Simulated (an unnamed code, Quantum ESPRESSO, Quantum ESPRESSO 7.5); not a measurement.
# V(110), 5 layers, one monolayer of In on top sites: vacuum level and surface dipole

Aim: the work function of each face of V(110), 5 layers, one monolayer of In on top sites, and how it moves with functional, pseudopotentials and boundary condition.

Program: Quantum ESPRESSO 7.5. Level of theory: plane-wave DFT, PBE, GBRV ultrasoft pseudopotentials (geometry and cross-check by the unnamed code with PAW datasets; geometry under PBE). Results are calculated unless marked as measured.

### 1. Starting point

The cell holds 6 atoms: 5 V and 1 In. Cell: a = 2.615 Å, b = 2.615 Å, c = 27.542 Å, α = 90.0°, β = 90.0°, γ = 70.5°. It derives from V. Vacuum lies along c.

This run has no spin polarisation, although V can carry a moment. A spin-polarised state was not tried and may lie lower.

### 2. Geometry from the unnamed code

The geometry comes first, from a plane-wave PAW code, so that the later runs on this slab share one structure.

Input file input.yaml:

```yaml
crystal:
  lattice:
    - [2.1354624792, -1.51, 0.0]
    - [2.1354624792, 1.51, 0.0]
    - [0.0, 0.0, 27.5418499167]
  atoms:
    - { symbol: V, position: [0.0, 0.0, 0.3013595683] }
    - { symbol: V, position: [0.5, 0.5, 0.3788947551] }
    - { symbol: V, position: [0.0, 0.0, 0.4564299419] }
    - { symbol: V, position: [0.5, 0.5, 0.5339651288] }
    - { symbol: V, position: [0.0, 0.0, 0.6115003156] }
    - { symbol: In, position: [0.0, 0.0, 0.7186100417] }
kpoints:
  mp_grid: { grid: [12, 12, 1] }
hamiltonian:
  xc: pbe
scf:
  occupations: { method: fermi_dirac, width: 0.1 }
  convergence: { dr2_threshold: 1.0e-08 }
efield:
  axis: 3
  dipole_correction: true
  ramp_position: 0.97
  ramp_width: 0.04
relax:
  f_tol: 0.01
  constraints: [{ sites: [0, 1, 2] }]
output:
  write_potential: true
  write_density: true
  volumetric_format: npy
```

Command:

```bash
dft run input.yaml --threads 4 --pin off --max-ram 8192MiB --backend cpu --events-out ev --progress --plain --runs-dir out
```

Numbers of over 12 decimals in the logs are rounded to 6 here.

What it wrote:

```text
Engine: dft, aarch64-unknown-linux-gnu
Pseudopotentials: kind: paw
Pseudopotential: V, paw, valence charge 13, recommended cutoff 420 eV (normal), V.paw
Pseudopotential: In, paw, valence charge 13, recommended cutoff 420 eV (normal), In.paw
Functional definition: PBE
  parameter kappa = 0.804
  parameter beta = 0.066725
  exchange = pbe_x(kappa = kappa, mu = beta*pi^2/3)
  correlation = pbe_c(beta = beta)
Crystal: 6 atoms, lattice volume = 177.620 Å³
Basis set: ecut = 420 eV, 3443 PW (Γ), exchange–correlation on 36×36×384 points (8 copies of the dense FFT grid, shifted against one another)
Bands: 47, of which v1, the nominal top of the filled ones, is band 39 counted from 1 (38 counted from 0)
Symmetry: 4 space group operations
Space group: Cmm2 (ITA 35), of the structure as read, at distance tolerance 5.6e-5 Å
k-points: 43 of 144
Non-local potential: V, projectors of the file, l = 0: 3, l = 1: 2, l = 2: 3, l = 3: 1
Non-local potential: In, projectors of the file, l = 0: 2, l = 1: 2, l = 2: 2, l = 3: 2
PAW form: soft (Blöchl's): semilocal exchange-correlation on the pseudo side does not see the compensation charge
PAW one-centre angular grid: V, 590 points (default); XC on 64 Gauss nodes
PAW one-centre angular grid: In, 590 points (default); XC on 64 Gauss nodes
Initial density: superposition of atomic densities (neutral atoms: chi_scale 0, normalization atom), corrected by the library's trained network
Initial wavefunctions: pseudopotential atomic-orbital guess
Functional: x = pbe(κ = 0.804, μ = 0.219515), c = pbe(β = 0.066725)
SCF iter   1: F=—  HF=-20157.599074 eV  |F-HF|=—  |Δ(HF+E_count)|=         —  Δρ=1.68e-2  dr2=8.21e0  ethr=1.77e-3  p=0.024 e·Å  D=2.41e-2 V/Å  ΔV_dip=-0.66 eV  dr2_dipole=1.09e0  V_vac-E_F(+/−)=4.27/4.94 eV  ⟨swp⟩=8.0  Hψ=8682  notcnv=0
efield: sawtooth ramp at fractional position 0.9700 (set: `efield.ramp_position`, or a place that a band, a saddle search or an elastic batch's reference lends), width 0.0400; the density the first Hamiltonian is built on has a dipole p = 0.024 e·Å; the dipole correction subtracts the counter field D = 2.41e-2 V/Å, which shifts the + side's vacuum level by -0.66 eV against the − side's; the planar-averaged density in the ramp window peaks in size at 2.3e-5 e/Å³
preconditioner: auto → LDOS  [metal: Δε(μ)=0.005 eV  Ē_g=6.547 eV  σ=0.100 eV  W_gap=0.01  n_scr=20 (ndim 8)  ℏωp=17.2 eV  f_vac=0.448  D(μ)=8.47/eV (n_scr^D=76)  β→1.0]
SCF iter   2: F=—  HF=-20157.466295 eV  |F-HF|=—  |Δ(HF+E_count)|=   1.33e-1  Δρ=5.00e-3  dr2=2.80e-1  ethr=1.77e-3  p=0.048 e·Å  D=4.89e-2 V/Å  ΔV_dip=-1.35 eV  dr2_dipole=5.21e-2  V_vac-E_F(+/−)=3.39/4.74 eV  ⟨swp⟩=3.2  Hψ=2726  notcnv=0
SCF iter   3: F=—  HF=-20157.462534 eV  |F-HF|=—  |Δ(HF+E_count)|=   3.76e-3  Δρ=1.37e-3  dr2=9.98e-3  ethr=3.60e-4  p=0.046 e·Å  D=4.64e-2 V/Å  ΔV_dip=-1.28 eV  dr2_dipole=5.56e-4  V_vac-E_F(+/−)=3.52/4.79 eV  ⟨swp⟩=2.1  Hψ=2596  notcnv=0
SCF iter   4: F=—  HF=-20157.461774 eV  |F-HF|=—  |Δ(HF+E_count)|=   7.60e-4  Δρ=3.26e-4  dr2=6.53e-4  ethr=1.28e-5  p=0.045 e·Å  D=4.54e-2 V/Å  ΔV_dip=-1.25 eV  dr2_dipole=1.44e-4  V_vac-E_F(+/−)=3.53/4.78 eV  ⟨swp⟩=2.2  Hψ=2812  notcnv=0
SCF iter   5: F=—  HF=-20157.461820 eV  |F-HF|=—  |Δ(HF+E_count)|=   4.58e-5  Δρ=1.17e-4  dr2=4.35e-5  ethr=8.37e-7  p=0.044 e·Å  D=4.52e-2 V/Å  ΔV_dip=-1.24 eV  dr2_dipole=3.29e-6  V_vac-E_F(+/−)=3.53/4.78 eV  ⟨swp⟩=2.3  Hψ=2719  notcnv=0
SCF iter   6: F=—  HF=-20157.461714 eV  |F-HF|=—  |Δ(HF+E_count)|=   1.06e-4  Δρ=4.13e-5  dr2=5.86e-6  ethr=5.58e-8  p=0.044 e·Å  D=4.50e-2 V/Å  ΔV_dip=-1.24 eV  dr2_dipole=3.41e-7  V_vac-E_F(+/−)=3.54/4.78 eV  ⟨swp⟩=2.4  Hψ=2866  notcnv=0
SCF iter   7: F=—  HF=-20157.461720 eV  |F-HF|=—  |Δ(HF+E_count)|=   6.30e-6  Δρ=1.17e-5  dr2=6.30e-7  ethr=7.51e-9  p=0.044 e·Å  D=4.50e-2 V/Å  ΔV_dip=-1.24 eV  dr2_dipole=1.77e-8  V_vac-E_F(+/−)=3.54/4.78 eV  ⟨swp⟩=2.1  Hψ=2657  notcnv=0
SCF iter   8: F=—  HF=-20157.461720 eV  |F-HF|=—  |Δ(HF+E_count)|=   2.13e-7  Δρ=6.34e-6  dr2=1.33e-7  ethr=8.07e-10  p=0.044 e·Å  D=4.51e-2 V/Å  ΔV_dip=-1.24 eV  dr2_dipole=1.85e-9  V_vac-E_F(+/−)=3.54/4.78 eV  ⟨swp⟩=2.4  Hψ=2993  notcnv=0
SCF iter   9: F=—  HF=-20157.461720 eV  |F-HF|=—  |Δ(HF+E_count)|=   2.88e-8  Δρ=1.90e-6  dr2=1.36e-8  ethr=1.71e-10  p=0.044 e·Å  D=4.51e-2 V/Å  ΔV_dip=-1.24 eV  dr2_dipole=9.56e-11  V_vac-E_F(+/−)=3.54/4.78 eV  ⟨swp⟩=2.2  Hψ=2671  notcnv=0
SCF iter  10: F=-20157.461720 eV  HF=-20157.461720 eV  |F-HF|=2.17e-9  |Δ(HF+E_count)|=   4.15e-9  Δρ=8.01e-7  dr2=1.90e-9  ethr=1.28e-11  p=0.044 e·Å  D=4.51e-2 V/Å  ΔV_dip=-1.24 eV  dr2_dipole=2.21e-10  V_vac-E_F(+/−)=3.54/4.78 eV  ⟨swp⟩=10.2  Hψ=13983  notcnv=0
SCF 1 converged in 10 iterations: F = -20157.461720 eV  dr2 = 1.90e-9
  greatest PAW one-centre occupation: 1.000 electrons in one spin orbital (limit 2), on the V atom at site 1 (counted from 0), in its partial waves of l = 0
relax step   1: F+E_penalty+E_count = -20157.46172044 eV  Δ(F+E_penalty+E_count) = +0.000e0 eV  max|allowed force component| = 3.520e-1 eV/Å  Δτ_max = 0.0000 Å  (10 SCF iters, accepted)
Initial density: handed on by an earlier stage of this run
Initial wavefunctions: those handed on with the density
iter 1 solved again at ethr=2.45e-3 eV; its pass at ethr=3.10e-3 eV (dr2=1.91e0 eV) is discarded
SCF iter   1: F=—  HF=-20157.524941 eV  |F-HF|=—  |Δ(HF+E_count)|=         —  Δρ=1.21e-2  dr2=1.88e0  ethr=2.45e-3  p=0.044 e·Å  D=4.51e-2 V/Å  ΔV_dip=-1.24 eV  dr2_dipole=6.39e-2  V_vac-E_F(+/−)=3.56/4.80 eV  ⟨swp⟩=1.0  Hψ=6676  notcnv=0
efield: sawtooth ramp at fractional position 0.9700 (set: `efield.ramp_position`, or a place that a band, a saddle search or an elastic batch's reference lends), width 0.0400; the density the first Hamiltonian is built on has a dipole p = 0.044 e·Å; the dipole correction subtracts the counter field D = 4.51e-2 V/Å, which shifts the + side's vacuum level by -1.24 eV against the − side's; the planar-averaged density in the ramp window peaks in size at 3.9e-6 e/Å³
preconditioner: auto → LDOS  [metal: Δε(μ)=0.021 eV  Ē_g=6.696 eV  σ=0.100 eV  W_gap=0.05  n_scr=20 (ndim 8)  ℏωp=17.2 eV  f_vac=0.448  D(μ)=8.80/eV (n_scr^D=88)  β→1.0]
SCF iter   2: F=—  HF=-20157.487758 eV  |F-HF|=—  |Δ(HF+E_count)|=   3.72e-2  Δρ=3.29e-3  dr2=7.33e-2  ethr=2.41e-3  p=0.043 e·Å  D=4.37e-2 V/Å  ΔV_dip=-1.20 eV  dr2_dipole=1.85e-3  V_vac-E_F(+/−)=3.57/4.77 eV  ⟨swp⟩=2.1  Hψ=2185  notcnv=0
[...]
SCF iter   6: F=—  HF=-20157.484298 eV  |F-HF|=—  |Δ(HF+E_count)|=   6.55e-5  Δρ=2.28e-5  dr2=1.19e-6  ethr=4.02e-8  p=0.044 e·Å  D=4.43e-2 V/Å  ΔV_dip=-1.22 eV  dr2_dipole=1.88e-11  V_vac-E_F(+/−)=3.55/4.77 eV  ⟨swp⟩=2.2  Hψ=2991  notcnv=0
SCF iter   7: F=—  HF=-20157.484303 eV  |F-HF|=—  |Δ(HF+E_count)|=   5.29e-6  Δρ=7.61e-6  dr2=1.14e-7  ethr=1.53e-9  p=0.043 e·Å  D=4.43e-2 V/Å  ΔV_dip=-1.22 eV  dr2_dipole=3.27e-9  V_vac-E_F(+/−)=3.55/4.77 eV  ⟨swp⟩=2.9  Hψ=3279  notcnv=0
SCF iter   8: F=—  HF=-20157.484303 eV  |F-HF|=—  |Δ(HF+E_count)|=   1.12e-7  Δρ=2.93e-6  dr2=4.20e-8  ethr=1.47e-10  p=0.043 e·Å  D=4.43e-2 V/Å  ΔV_dip=-1.22 eV  dr2_dipole=1.15e-8  V_vac-E_F(+/−)=3.55/4.77 eV  ⟨swp⟩=2.4  Hψ=2999  notcnv=0
SCF iter   9: F=-20157.484303 eV  HF=-20157.484303 eV  |F-HF|=2.91e-10  |Δ(HF+E_count)|=   2.47e-8  Δρ=8.24e-7  dr2=1.77e-9  ethr=1.28e-11  p=0.043 e·Å  D=4.43e-2 V/Å  ΔV_dip=-1.22 eV  dr2_dipole=3.15e-10  V_vac-E_F(+/−)=3.55/4.77 eV  ⟨swp⟩=8.6  Hψ=14046  notcnv=0
SCF 3 converged in 9 iterations: F = -20157.484303 eV  dr2 = 1.77e-9
  greatest PAW one-centre occupation: 1.000 electrons in one spin orbital (limit 2), on the V atom at site 3 (counted from 0), in its partial waves of l = 0
relax step   3: F+E_penalty+E_count = -20157.48430344 eV  Δ(F+E_penalty+E_count) = -4.380e-3 eV  max|allowed force component| = 5.427e-2 eV/Å  Δτ_max = 0.1282 Å  (9 SCF iters, accepted)
SCF iter   1: F=—  HF=-20157.486499 eV  |F-HF|=—  |Δ(HF+E_count)|=         —  Δρ=2.18e-3  dr2=6.41e-2  ethr=9.24e-4  p=0.043 e·Å  D=4.43e-2 V/Å  ΔV_dip=-1.22 eV  dr2_dipole=3.17e-3  V_vac-E_F(+/−)=3.55/4.77 eV  ⟨swp⟩=2.9  Hψ=3735  notcnv=0
efield: sawtooth ramp at fractional position 0.9700 (set: `efield.ramp_position`, or a place that a band, a saddle search or an elastic batch's reference lends), width 0.0400; the density the first Hamiltonian is built on has a dipole p = 0.043 e·Å; the dipole correction subtracts the counter field D = 4.43e-2 V/Å, which shifts the + side's vacuum level by -1.22 eV against the − side's; the planar-averaged density in the ramp window peaks in size at 3.6e-6 e/Å³
preconditioner: auto → LDOS  [metal: Δε(μ)=0.030 eV  Ē_g=6.728 eV  σ=0.100 eV  W_gap=0.07  n_scr=20 (ndim 8)  ℏωp=17.2 eV  f_vac=0.452  D(μ)=9.10/eV (n_scr^D=100)  β→1.0]
SCF iter   2: F=—  HF=-20157.485496 eV  |F-HF|=—  |Δ(HF+E_count)|=   1.00e-3  Δρ=4.20e-4  dr2=1.38e-3  ethr=8.22e-5  p=0.044 e·Å  D=4.48e-2 V/Å  ΔV_dip=-1.23 eV  dr2_dipole=3.62e-4  V_vac-E_F(+/−)=3.54/4.78 eV  ⟨swp⟩=1.4  Hψ=2387  notcnv=0
SCF iter   3: F=—  HF=-20157.485440 eV  |F-HF|=—  |Δ(HF+E_count)|=   5.56e-5  Δρ=2.85e-4  dr2=4.71e-4  ethr=1.78e-6  p=0.044 e·Å  D=4.52e-2 V/Å  ΔV_dip=-1.24 eV  dr2_dipole=2.04e-7  V_vac-E_F(+/−)=3.53/4.77 eV  ⟨swp⟩=3.0  Hψ=3384  notcnv=0
SCF iter   4: F=—  HF=-20157.485377 eV  |F-HF|=—  |Δ(HF+E_count)|=   6.29e-5  Δρ=8.39e-5  dr2=6.62e-5  ethr=6.03e-7  p=0.044 e·Å  D=4.49e-2 V/Å  ΔV_dip=-1.24 eV  dr2_dipole=1.38e-5  V_vac-E_F(+/−)=3.54/4.77 eV  ⟨swp⟩=2.0  Hψ=2639  notcnv=0
SCF iter   5: F=—  HF=-20157.485287 eV  |F-HF|=—  |Δ(HF+E_count)|=   8.99e-5  Δρ=1.97e-5  dr2=3.39e-6  ethr=8.49e-8  p=0.044 e·Å  D=4.49e-2 V/Å  ΔV_dip=-1.24 eV  dr2_dipole=3.42e-7  V_vac-E_F(+/−)=3.54/4.78 eV  ⟨swp⟩=1.8  Hψ=2363  notcnv=0
SCF iter   6: F=—  HF=-20157.485295 eV  |F-HF|=—  |Δ(HF+E_count)|=   7.30e-6  Δρ=4.88e-6  dr2=5.15e-8  ethr=4.35e-9  p=0.044 e·Å  D=4.49e-2 V/Å  ΔV_dip=-1.24 eV  dr2_dipole=1.08e-8  V_vac-E_F(+/−)=3.54/4.78 eV  ⟨swp⟩=2.3  Hψ=2929  notcnv=0
SCF iter   7: F=—  HF=-20157.485295 eV  |F-HF|=—  |Δ(HF+E_count)|=   5.80e-8  Δρ=2.01e-6  dr2=1.68e-8  ethr=1.28e-11  p=0.044 e·Å  D=4.49e-2 V/Å  ΔV_dip=-1.24 eV  dr2_dipole=4.74e-9  V_vac-E_F(+/−)=3.54/4.78 eV  ⟨swp⟩=11.2  Hψ=15687  notcnv=0
SCF iter   8: F=-20157.485295 eV  HF=-20157.485295 eV  |F-HF|=4.44e-10  |Δ(HF+E_count)|=   1.07e-8  Δρ=6.98e-7  dr2=2.93e-9  ethr=1.28e-11  p=0.044 e·Å  D=4.49e-2 V/Å  ΔV_dip=-1.24 eV  dr2_dipole=5.81e-10  V_vac-E_F(+/−)=3.54/4.78 eV  ⟨swp⟩=9.4  Hψ=12190  notcnv=0
SCF 4 converged in 8 iterations: F = -20157.485295 eV  dr2 = 2.93e-9
relax step   4: F+E_penalty+E_count = -20157.48529474 eV  Δ(F+E_penalty+E_count) = -9.913e-4 eV  max|allowed force component| = 3.268e-3 eV/Å  Δτ_max = 0.0397 Å  (8 SCF iters, accepted)
NSCF: frozen V_eff on 43 k-points
the band table was solved once a step of the walk had ended and its energy, with any forces and stress, was formed, with the checks that follow a solve (9901 applications of the Hamiltonian). They found nothing against the state; the energy, forces and stress were not computed again (output.eigenvalues in the input reference)
WARN: The input density's exchange-correlation potential varies sharply where the density is thin. Do not read a vacuum level from v_tot or v_xc, or from such a field of the output density. On a cell that repeats whose density bears no net charge and no dipole along the vacuum's axis use v_es (v_loc + v_h of the components); under efield.dipole_correction with no amplitude use v_es + v_field, which holds any external [...]
SCF converged after 8 iterations
Free energy (F): -20157.485295 eV
Harris-Foulkes:  -20157.485295 eV  (|F-HF|=4.44e-10)
Internal energy: -20157.187626 eV  (E = F + TS)
E sigma→0 (E₀):  -20157.336460 eV
Entropy (-TS):   -0.297669 eV (-49.612 meV/atom)
Fermi energy:    5.929740 eV
Dipole field:    D = 0.044926 V/Å  (p = 0.044099 e·Å, saw-weighted, corrected)
Work function:   Φ+ = 3.5383 eV   Φ− = 4.7756 eV
Levels:          The Fermi level and band energies are counted from a zero that moves with the ramp; work functions are not
--- Per-component energies (eV) ---
  E_band       = -1507.791927
  E_kinetic    = 1923.419848
  E_local      = -112172.523811  (includes V_loc(G=0)·N_el)
  E_nonlocal   = 141.025697
  E_hartree    = 55408.475534
  E_xc         = -867.202079
  E_vxc        = -925.536534  (∫ρ·V_xc dr)
  E_paw        = -9717.397012  (= ΣΔE_a)
  E_vpaw       = -1290.345228  (= ΣTr[D̂ρ^β])
  E_aug_tail   = 0.001349  (compensation charges beyond the density's cutoff)
  E_efield     = 0.000991  (sawtooth field / dipole correction)
  E_vefield    = -0.787799  (∫n·V_field dr)
  E_ewald      = 45127.011858
  E_smearing   = -0.297669  (= −TS)
  E_closure    = -0.000000  (closes the sum)
  Σ components = -20157.485295   (vs F -20157.485295, Δ=0.00e0)
--- Forces (eV/Å), atoms counted from 1 ---
  atom   1  V      0.00000000     0.00000000     0.55101329
  atom   2  V     -0.00000000     0.00000000    -0.34654488
  atom   3  V     -0.00000000     0.00000000    -0.20528522
  atom   4  V     -0.00000000     0.00000000    -0.00117270
  atom   5  V     -0.00000000     0.00000000    -0.00127656
  atom   6  In     0.00000000     0.00000000     0.00326761
  max |Σ_I F_I| component: 1.55e-6 eV/Å
--- Band table (eV; the first three rows and the last of 43) ---
  k-point 0: bands = [... 35 lower, 5.6122, 5.8570, 6.1199, 6.2237, 6.2289, 6.3576, 6.3631, 6.9056, ... 4 higher]
  k-point 1: bands = [... 35 lower, 5.5794, 5.8592, 5.9655, 6.0346, 6.1926, 6.3419, 6.4106, 6.6369, ... 4 higher]
  k-point 2: bands = [... 35 lower, 5.4439, 5.6260, 5.7335, 5.8900, 5.9354, 6.0108, 6.3404, 6.6899, ... 4 higher]
  k-point 42: bands = [... 35 lower, 5.5436, 5.7223, 5.9956, 6.6333, 7.2823, 7.4797, 7.6164, 7.9483, ... 4 higher]
--- Relaxed structure (4 steps of the walk, 4 accepted, 0 SCFs on fresh bases) ---
  F+E_penalty+E_count = -20157.48529474 eV   max|allowed force component| = 3.268e-3 eV/Å
  atoms:
    - { symbol: V, position: [0.0, 0.0, 0.3013595683] }
    - { symbol: V, position: [0.500000, 0.500000, 0.3788947551] }
    - { symbol: V, position: [0.0, 0.0, 0.4564299419] }
    - { symbol: V, position: [0.500000, 0.500000, 0.532506] }
    - { symbol: V, position: [-5.842639757279244e-18, -5.842639757279244e-18, 0.606060] }
    - { symbol: In, position: [-5.112588783380773e-18, -5.112588783380773e-18, 0.713849] }
```

Wall time 54 s (4 threads of Arm Neoverse V1, shared host); peak memory 0.65 GiB; 3.5 min of CPU time.

The steps of the relaxation:

| step | energy less that of the first step (eV) | largest force component (eV/Å) |
| --- | --- | --- |
| 1 | 0.0000 | 0.3520 |
| 2 | -0.0182 | 0.1102 |
| 3 | -0.0226 | 0.0543 |
| 4 | -0.0236 | 0.0033 |

The atoms that moved most (Å):

| atom | dx | dy | dz | length |
| --- | --- | --- | --- | --- |
| V5 | 0.000 | 0.000 | -0.150 | 0.150 |
| In6 | 0.000 | 0.000 | -0.131 | 0.131 |
| V4 | 0.000 | 0.000 | -0.040 | 0.040 |

Final coordinates:

```xyz
6
Lattice="2.1355 -1.5100 0.0000 2.1355 1.5100 0.0000 0.0000 0.0000 27.5418" Properties=species:S:1:pos:R:3
V     0.0000    0.0000    8.3000
V     2.1355    0.0000   10.4355
V     0.0000    0.0000   12.5709
V     2.1355    0.0000   14.6662
V     0.0000    0.0000   16.6920
In    0.0000    0.0000   19.6607
```

The relaxation lowers the energy by 4 meV an atom. Held were the atoms numbered 1, 2 and 3; the forces quoted are those on the free ones.

This step gave:

| Quantity | Value |
| --- | --- |
| free energy | -20157.4853 eV |
| energy at zero smearing | -20157.3365 eV |
| smearing term TS | 0.2977 eV |
| Fermi energy | 5.930 eV |
| symmetry operations | 4 |
| work function of the upper face | 3.538 eV |
| work function of the lower face | 4.776 eV |
| dipole along the normal | 0.04410 e·Å |

(Continued in part 2 of 10.)

[Logs are printed without paths, hosts, clocks, repeated set-up lines and the standing remarks that a program may print on its own settings, such as how far it seeks lower states.]

[Hosts, paths, dates, database ids (printed as entryN), source tags and the programs' standing remarks are cut or masked in the printed files.]

[Maps of the electrostatic potential energy from the unnamed code leave out the sawtooth potential of an applied field or a dipole correction, so their vacuum need not be flat; planar profiles and work functions include it.]
